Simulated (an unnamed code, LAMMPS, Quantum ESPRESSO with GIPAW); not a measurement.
# NMR parameters of a model of aluminosilicate glass, Si4Al6Sr7O24, part 3 of 4

LAMMPS, the unnamed code and Quantum ESPRESSO with GIPAW; PBE.

So far. Step 3 (Field gradients): ELF in the ac plane at fractional y = 0.393, with atoms of Si and Al and O within 0.2 Å of it. It is the smooth field of the valence electrons, not physical close to the nuclei.

## 5. Shieldings

Level of this step: DFT, PBE, plane-wave PAW (pslibrary 1.0.0 recipes), scalar-relativistic, GIPAW shieldings (Quantum ESPRESSO with GIPAW).

A weak, long-wave magnetic field induces currents, and the field that they make at each nucleus is its shielding.

The input, nmr.in:

```
&inputgipaw
  job = 'nmr'
  prefix = 'x'
  tmp_dir = './tmp/'
  restart_mode = 'from_scratch'
  verbosity = 'low'
  q_gipaw = 0.01
  spline_ps = .true.
  conv_threshold = 1.0d-12
  use_nmr_macroscopic_shape = .false.
  pawproj(1) = .true.
  pawproj(2) = .true.
  pawproj(3) = .true.
  pawproj(4) = .true.
/
```

Launch:

```
$ mpirun -np 4 gipaw.x -in nmr.in > nmr.out
```

Log:

```text
[banner, memory and clock lines left out]
[a note of our patched build left out]

     Parallelizing q-star over 1 images

     IMPORTANT: XC functional enforced from input :
     Exchange-correlation= PBE
                           (   1   4   3   4   0   0   0)
     Any further DFT definition will be discarded
     Please, verify this is what you really want

     Check: negative core charge=   -0.000003
[...]
projs nearly linearly dependent: l=0  n1,n2= 1, 2  s=  0.99266918
[...]
alpha_pv=     65.8271 eV

     spline_ps is .false., expect some extrapolation errors

     q-space interpolation up to    60.00 Rydberg

     GIPAW job: nmr
     NMR macroscopic correction: no
[...]
Computing the magnetic susceptibility     isolve=0    ethr=  0.1000E-11
     Starting from scratch
     k-point #    1 of     1      pool #  1

     End of magnetic susceptibility calculation

     f-sum rule (1st term):
          -247.5771          0.2122          0.2163
             0.2159       -247.6559          0.1387
             0.2166          0.1406       -247.5711

     f-sum rule (2nd term):
            -4.6017          0.0079         -0.0043
             0.0079         -4.6062          0.0102
            -0.0046          0.0104         -4.5900

     f-sum rule (should be  -252.1926):
          -252.1788          0.2202          0.2120
             0.2238       -252.2621          0.1489
             0.2120          0.1510       -252.1611

[... susceptibilities left out ...]
     Contributions to the NMR chemical shifts: -------------------------------

     Macroscopic shape contribution in ppm:                    0.00
             0.0000          0.0000          0.0000
             0.0000          0.0000          0.0000
             0.0000          0.0000          0.0000

     Core contribution in ppm:

     Atom  1  Si  pos: (  0.874012  0.523528  0.160491)  core sigma:         837.79
     Atom  2  Si  pos: (  0.486752  0.232121  0.795558)  core sigma:         837.79
     Atom  3  Si  pos: (  0.047845  0.413028  0.709225)  core sigma:         837.79
     Atom  4  Si  pos: (  0.207196  0.952229  0.198800)  core sigma:         837.79
     Atom  5  Al  pos: (  0.735506  0.808888  0.315977)  core sigma:         766.76
     Atom  6  Al  pos: (  0.612233  0.249578  0.240050)  core sigma:         766.76
     Atom  7  Al  pos: (  0.380607  0.396267  0.527031)  core sigma:         766.76
     Atom  8  Al  pos: (  0.228327  0.928325  0.773465)  core sigma:         766.76
     Atom  9  Al  pos: (  0.407382  0.663943  0.279143)  core sigma:         766.76
     Atom 10  Al  pos: (  0.218634  0.373839  0.141984)  core sigma:         766.76
     Atom 11  Sr  pos: (  0.142874  0.695144  0.514534)  core sigma:        3441.03
     Atom 12  Sr  pos: (  0.709357  0.510265  0.511979)  core sigma:        3441.03
     Atom 13  Sr  pos: (  0.502397  0.938859  0.545434)  core sigma:        3441.03
     Atom 14  Sr  pos: (  0.903123  0.247441 -0.058633)  core sigma:        3441.03
     Atom 15  Sr  pos: ( -0.020345  0.178930  0.434787)  core sigma:        3441.03
     Atom 16  Sr  pos: (  0.875034  0.821574  0.744228)  core sigma:        3441.03
     Atom 17  Sr  pos: (  0.461675  0.610271  0.888190)  core sigma:        3441.03
     Atom 18  O   pos: (  0.181324  0.394734  0.575445)  core sigma:         271.07
     Atom 19  O   pos: (  0.898825  0.321576  0.593756)  core sigma:         271.07
     Atom 20  O   pos: (  0.072658  0.923931  0.649276)  core sigma:         271.07
     Atom 21  O   pos: (  0.334874  0.157818  0.723538)  core sigma:         271.07
     Atom 22  O   pos: (  0.228284  0.886461  0.028269)  core sigma:         271.07
[...]
Atom 41  O   pos: (  0.821047  0.552786 -0.012635)  core sigma:         271.07

     Bare contribution in ppm:

     Atom  1  Si  pos: (  0.874012  0.523528  0.160491)  bare sigma:         -27.77
[...]
Atom 17  Sr  pos: (  0.461675  0.610271  0.888190)  Total sigma:        2818.74
[...]
Sr     17    anisotropy:   -227.32    eta:    0.7523
[...]
Atom 18  O   pos: (  0.181324  0.394734  0.575445)  Total sigma:         174.19
[...]
O      18    anisotropy:     32.58    eta:    0.9600
[...]
Atom 19  O   pos: (  0.898825  0.321576  0.593756)  Total sigma:          64.26
[...]
O      19    anisotropy:   -140.53    eta:    0.4286
[...]
Atom 20  O   pos: (  0.072658  0.923931  0.649276)  Total sigma:          14.47
[...]
O      20    anisotropy:   -170.24    eta:    0.7839
[...]
Atom 21  O   pos: (  0.334874  0.157818  0.723538)  Total sigma:         158.90
[...]
O      21    anisotropy:     16.71    eta:    0.8327
[...]
Atom 22  O   pos: (  0.228284  0.886461  0.028269)  Total sigma:         187.82
[...]
O      22    anisotropy:     67.78    eta:    0.5414
[...]
Atom 23  O   pos: (  0.040111  0.413936  0.234799)  Total sigma:         171.91
[...]
O      23    anisotropy:     42.78    eta:    0.1107
[...]
Atom 24  O   pos: (  0.710322  0.079976  0.275471)  Total sigma:         172.05
[...]
O      24    anisotropy:    -41.46    eta:    0.9666
[...]
Atom 25  O   pos: (  0.630099  0.122915  0.756188)  Total sigma:         108.52
[...]
O      25    anisotropy:    -63.85    eta:    0.8955
[...]
Atom 26  O   pos: (  0.564283  0.260688  0.044318)  Total sigma:         191.45
[...]
O      26    anisotropy:     44.99    eta:    0.8427
[...]
Atom 27  O   pos: (  0.408879  0.580245  0.458396)  Total sigma:         158.68
[...]
O      27    anisotropy:    -29.88    eta:    0.6671
[...]
Atom 28  O   pos: (  0.717207  0.780624  0.515401)  Total sigma:          -0.73
[...]
O      28    anisotropy:    100.29    eta:    0.7250
[...]
Atom 29  O   pos: (  0.025683  0.965607  0.224635)  Total sigma:          75.40
[...]
O      29    anisotropy:    -87.78    eta:    0.8959
[...]
Atom 30  O   pos: (  0.760906  0.396395  0.248390)  Total sigma:         149.17
[...]
O      30    anisotropy:    -40.95    eta:    0.8233
[...]
Atom 31  O   pos: (  0.099210  0.366872  0.879138)  Total sigma:         171.70
[...]
O      31    anisotropy:    -42.96    eta:    0.8614
[...]
Atom 32  O   pos: (  0.345067  0.779815  0.716234)  Total sigma:          28.49
[...]
O      32    anisotropy:    226.04    eta:    0.7560
[...]
Atom 33  O   pos: (  0.261783  0.189747  0.210362)  Total sigma:         171.35
[...]
O      33    anisotropy:    -40.77    eta:    0.7107
[...]
Atom 34  O   pos: (  0.886476  0.673859  0.269514)  Total sigma:         172.78
[...]
O      34    anisotropy:     36.19    eta:    0.6163
[...]
Atom 35  O   pos: (  0.584173  0.723158  0.215993)  Total sigma:         181.97
[...]
O      35    anisotropy:    -25.41    eta:    0.9793
[...]
Atom 36  O   pos: (  0.339947  0.527759  0.152252)  Total sigma:         182.73
[...]
O      36    anisotropy:     73.10    eta:    0.2117
[...]
Atom 37  O   pos: (  0.497162  0.284019  0.403550)  Total sigma:         160.26
[...]
O      37    anisotropy:     33.75    eta:    0.7107
[...]
Atom 38  O   pos: ( -0.016251  0.584744  0.703804)  Total sigma:          67.01
[...]
O      38    anisotropy:     83.12    eta:    0.8691
[...]
Atom 39  O   pos: (  0.498017  0.395273  0.696488)  Total sigma:         145.40
[...]
O      39    anisotropy:    -40.77    eta:    0.4013
[...]
Atom 40  O   pos: (  0.292894  0.829869  0.314480)  Total sigma:         154.98
[...]
O      40    anisotropy:     59.68    eta:    0.4371
[...]
Atom 41  O   pos: (  0.821047  0.552786 -0.012635)  Total sigma:         120.76
[...]
O      41    anisotropy:    -58.85    eta:    0.3687
[...]
```

This build of gipaw.x prints that it isn't audited and that its numbers are no references by themselves.

The f-sum rule, a check on cutoff and mesh, is missed by at most 0.070 electrons on its diagonal, or 0.002 an atom. Its off-diagonal terms don't vanish on a single k-point.

## 6. NMR parameters atom by atom

A spectrum shows classes of sites and no single atoms, so each atom is labelled by its neighbours.

Shifts follow from reference lines fitted to measured solids with this functional and these files. 29Si: δ = (307.6 − σ) / 1.246, zero at TMS, fitted to 11 measured sites in Al2Si2O5(OH)4, Al2SiO5, BaSiO3, Li2Si2O5, LiAlSi2O6, Mg3Si4O10(OH)2, Na2Si2O5, SiO2 and SrLi2SiO4 and others, with a scatter of 1.4 ppm (standard error over the points kept); 27Al: δ = (560.1 − σ) / 0.902, zero at aqueous Al3+, fitted to 7 measured sites in Al2O3, Al2PO4(OH)3, Al2SiO5, AlOOH, AlPO4 and Na2Al2B2O7, with a scatter of 4.0 ppm (standard error over the points kept). Those crystals were relaxed in atoms and cell by the unnamed code on the PAW set used for this model (soft_1). The σ that goes into the lines is σ_iso plus the shape term of a spherical sample, 8.2 ppm here. The silicon line rests on four-coordinate oxides alone. Of the shifts, some of 27Al (fitted from 12.6 to 70.3 ppm) lie beyond the fitted range, where the error can exceed the scatter.

The shieldings hold no macroscopic shape term. Neighbours count within bond cut-offs, each next neighbour once, also across a shared edge; Qn counts bridges to any network cation, and angles are those at anions between two network cations; modifiers count anions within a fixed reach (Li 2.6, Na and Ca 3.0, Sr 3.2, Ba 3.4, K 3.45 Å to O), and bonds to H stay out of an anion's mean; (×n) marks like atoms. Qn is a tetrahedron with n bridging anions; a number in brackets is a coordination number. C_Q is for 27Al, 17O and 87Sr.

```
atom       surroundings          further  mean bond (Å)  bridge angle (°)  σ_iso (ppm)  span (ppm)  δ_iso (ppm)  C_Q (MHz)   η_Q
 Si1                 Q3        next 3 Al          1.660               142        400.7        84.7        -81.2          -     -
 Si2                 Q3        next 3 Al          1.651               136        402.6        58.1        -82.8          -     -
 Si3                 Q2        next 2 Al          1.644               151        405.4        25.0        -85.1          -     -
 Si4                 Q3        next 3 Al          1.647               138        399.7        34.1        -80.4          -     -
 Al5              Al[4]  next 2 Al, 1 Si          1.799               136        484.7        33.4         74.5       8.28  0.60
 Al6              Al[4]  next 2 Al, 2 Si          1.802               153        504.0        56.4         53.1       8.91  0.58
 Al7              Al[4]  next 2 Al, 2 Si          1.802               138        494.0        37.5         64.2       6.85  0.78
 Al8              Al[4]        next 2 Si          1.763               147        483.1        36.7         76.2       6.83  0.58
 Al9              Al[4]  next 3 Al, 1 Si          1.767               135        477.7        37.6         82.2       5.60  0.81
Al10              Al[4]  next 1 Al, 3 Si          1.774               144        495.4        68.8         62.7      -9.63  0.35
Sr11              Sr[7]                -          2.581                 -         2801         136            -      -51.8  0.48
Sr12              Sr[8]                -          2.701                 -         2818         208            -      -64.2  0.95
Sr13              Sr[7]                -          2.676                 -         2799         276            -       58.8  0.02
Sr14              Sr[7]                -          2.693                 -         2820         114            -       63.7  0.44
Sr15              Sr[8]                -          2.716                 -         2845         279            -      -68.9  0.96
Sr16              Sr[6]                -          2.674                 -         2980          72            -     -14.08  0.91
Sr17              Sr[6]                -          2.584                 -         2819         284            -       43.3  0.78
 O18   bridging Al-O-Si        near 2 Sr          1.751               148        174.2           -            -      -4.97  0.35
 O19  non-bridging Si-O        near 3 Sr          1.643                 -         64.3           -            -      -2.73  0.51
 O20  non-bridging Al-O        near 3 Sr          1.766                 -         14.5           -            -       1.53  0.81
 O21   bridging Al-O-Si        near 1 Sr          1.708               142        158.9           -            -      -4.09  0.72
 O22   bridging Al-O-Si        near 1 Sr          1.690               152        187.8           -            -      -4.01  0.25
 O23   bridging Al-O-Si        near 2 Sr          1.743               149        171.9           -            -      -4.30  0.14
 O24   bridging Al-O-Al        near 2 Sr          1.773               152        172.0           -            -      -3.25  0.58
 O25  non-bridging Si-O        near 3 Sr          1.635                 -        108.5           -            -      -3.56  0.15
 O26   bridging Al-O-Si        near 2 Sr          1.717               154        191.4           -            -      -4.80  0.08
 O27   bridging Al-O-Al        near 2 Sr          1.756               135        158.7           -            -      -2.42  0.73
 O28  non-bridging Al-O        near 3 Sr          1.793                 -         -0.7           -            -      -2.37  0.51
 O29  non-bridging Si-O        near 2 Sr          1.630                 -         75.4           -            -      -2.60  0.54
 O30   bridging Al-O-Si        near 2 Sr          1.776               150        149.2           -            -      -4.46  0.15
 O31   bridging Al-O-Si        near 1 Sr          1.691               154        171.7           -            -      -4.26  0.37
 O32  non-bridging Al-O        near 3 Sr          1.750                 -         28.5           -            -      -0.62  0.47
 O33   bridging Al-O-Si        near 1 Sr          1.717               131        171.3           -            -      -4.47  0.21
 O34   bridging Al-O-Si        near 2 Sr          1.746               127        172.8           -            -      -4.27  0.25
 O35   bridging Al-O-Al        near 1 Sr          1.762               130        182.0           -            -      -2.26  0.78
 O36   bridging Al-O-Al        near 1 Sr          1.747               142        182.7           -            -      -2.90  0.37
 O37   bridging Al-O-Al        near 2 Sr          1.802               155        160.3           -            -      -4.07  0.13
 O38  non-bridging Si-O        near 3 Sr          1.626                 -         67.0           -            -      -2.82  0.29
 O39   bridging Al-O-Si        near 2 Sr          1.761               113        145.4           -            -      -3.14  0.76
 O40   bridging Al-O-Si        near 2 Sr          1.745               132        155.0           -            -      -3.87  0.35
 O41  non-bridging Si-O        near 3 Sr          1.626                 -        120.8           -            -      -3.12  0.46
```

Gathered by surroundings (P_Q = |C_Q| (1 + η²/3)^½):

```csv
nucleus,surroundings,atoms,scale,mean (ppm),range (ppm),mean P_Q (MHz)
29Si,Q3,3,δ_iso,-81.5,-82.8 to -80.4,-
29Si,Q2,1,δ_iso,-85.1,-,-
27Al,Al[4],6,δ_iso,68.8,53.1 to 82.2,8.15
17O,non-bridging Al-O,3,σ_iso,14.1,-0.7 to 28.5,1.60
17O,non-bridging Si-O,5,σ_iso,87.2,64.3 to 120.8,3.05
17O,bridging Al-O-Si,11,σ_iso,168.1,145.4 to 191.4,4.34
17O,bridging Al-O-Al,5,σ_iso,171.1,158.7 to 182.7,3.12
87Sr,Sr[7],3,σ_iso,2807,2799 to 2820,59.42
87Sr,Sr[8],2,σ_iso,2832,2818 to 2845,76.00
87Sr,Sr[6],2,σ_iso,2899,2819 to 2980,31.65
```

Simulated spectrum: 29Si MAS at 25 kHz, 20 T (169.3 MHz), lines broadened by 2 ppm; rigid lattice, with dipolar and J couplings left out.

δ (ppm), intensity and a bar:
```
    -72.2       0.00 
    -72.8       0.00 
    -73.4       0.01 
    -74.0       0.01 
    -74.6       0.01 
    -75.2       0.01 
    -75.8       0.01 
    -76.4       0.02 
    -77.1       0.02 #
    -77.7       0.03 #
    -78.3       0.06 ##
    -78.9       0.15 ####
    -79.5       0.36 ###########
    -80.1       0.71 #####################
    -80.7       0.97 #############################
    -81.0       1.00 ##############################
    -81.3       0.97 #############################
    -81.9       0.83 #########################
    -82.5       0.74 ######################
    -83.1       0.63 ###################
    -83.7       0.49 ###############
    -84.3       0.49 ###############
    -84.9       0.57 #################
    -85.0       0.58 #################
    -85.5       0.49 ###############
    -86.1       0.28 ########
    -86.7       0.11 ###
    -87.3       0.04 #
    -87.9       0.02 #
    -88.5       0.02 
    -89.1       0.01 
    -89.7       0.01 
    -90.3       0.01 
    -90.9       0.01 
    -91.5       0.00 
    -92.1       0.00 
    -92.7       0.00 
    -93.2       0.00
```

Well-separated maxima, weaker and overlapping ones left out (ppm: height): -81.0: 1.00, -85.0: 0.58.

Simulated spectrum: 27Al fast MAS, 11.7 T (129.9 MHz), central transition to second order, lines broadened by 4 ppm; rigid lattice, with dipolar and J couplings and satellite transitions left out.

(δ (ppm), intensity): (102.2, 0.00), (98.1, 0.00), (94.0, 0.00), (89.8, 0.00), (85.7, 0.01), (81.6, 0.13), (77.5, 0.25), (73.4, 0.49), (69.3, 0.78), (67.2, 0.84), (65.1, 0.79), (61.0, 0.78), (56.9, 0.83), (53.1, 0.94), (52.8, 0.93), (48.7, 0.84), (44.6, 0.93), (41.5, 1.00), (40.4, 0.98), (36.3, 0.61), (32.2, 0.52), (28.1, 0.52), (24.0, 0.46), (19.9, 0.39), (15.7, 0.42), (11.6, 0.32), (7.5, 0.19), (3.4, 0.15), (-0.7, 0.10), (-4.9, 0.08), (-9.0, 0.05), (-13.1, 0.04), (-17.2, 0.04), (-21.3, 0.02), (-25.4, 0.00), (-29.6, 0.00), (-33.7, 0.00), (-37.8, 0.00), (-41.6, 0.00)

Well-separated maxima, weaker and overlapping ones left out (ppm: height): 67.2: 0.84, 53.1: 0.94, 41.5: 1.00.

## 7. What the settings change

One setting is changed on the same model to see how far the values hang on it.

Mean and r.m.s. change of σ_iso (ppm) by element against the run above.

```
run  Si mean  Si r.m.s.  Al mean  Al r.m.s.  O mean  O r.m.s.  Sr mean  Sr r.m.s.
LDA    -17.8       17.8    -15.2       15.2   -18.4      18.6    -57.6       57.7
```

(Continued in part 4 of 4.)

[Banner, clock, file and message-heading lines were taken out of the pw.x and gipaw.x logs.]

[Logs are printed without paths, hosts, clocks, repeated set-up lines and the standing remarks that a program may print on its own settings, such as how far it seeks lower states.]

[Hosts, paths, dates, database ids (printed as entryN), source tags and the programs' standing remarks are cut or masked in the printed files.]

[Where a shifted k mesh is named, it is that of the shielding runs; field gradients and relaxations by the unnamed code can have run on the unshifted mesh.]

[This study's Quantum ESPRESSO runs used a patched development version (8.0dev).]
